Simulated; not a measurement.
```
! title: 1T-NiO2 monolayer in a perpendicular field
! method: plane-wave DFT, PBE-D3(BJ), built-in PAW (and 2 further levels or steps)
! program: unnamed code
! settings of one run: cutoff 420 eV, 18×18×1 k-mesh, smearing width 0.05 eV, 1 layers, stack 1T-NiO2 monolayer, PAW set soft 2
! cost: 11 runs, 4.5 min in all on 2 threads of Arm Neoverse N1, shared host (the runs of this entry)
! notes: This run has no spin polarisation, although Ni can carry a moment. The program’s warnings: xc potential rough in thin density. Semilocal functionals give gaps that are too small, and excitons are not included. The main runs have no spin polarisation; a magnetic state could lie lower and would change these results.
! gap without field: 1.32 eV
! ionisation energy, upper face: 8.11 eV
! electron affinity, upper face: 6.79 eV
! equivalent conductor thickness, atoms held: 3.06 Å
! equivalent conductor thickness, atoms relaxed: 3.09 Å
CELL_PARAMETERS angstrom
2.81046 0.00000 0.00000
-1.40523 2.43393 0.00000
0.00000 0.00000 19.89205
ATOMIC_POSITIONS crystal
O 0.66667 0.33333 0.45244
Ni 0.00000 0.00000 0.50000
O 0.33333 0.66667 0.54756
```

[Logs are printed without paths, hosts, clocks, repeated set-up lines and the standing remarks that a program may print on its own settings, such as how far it seeks lower states.]

[Hosts, paths, dates, database ids (printed as entryN), source tags and the programs' standing remarks are cut or masked in the printed files.]

[Maps of the electrostatic potential energy from the program leave out the sawtooth potential of an applied field or a dipole correction, so their vacuum need not be flat; planar profiles and work functions include it.]
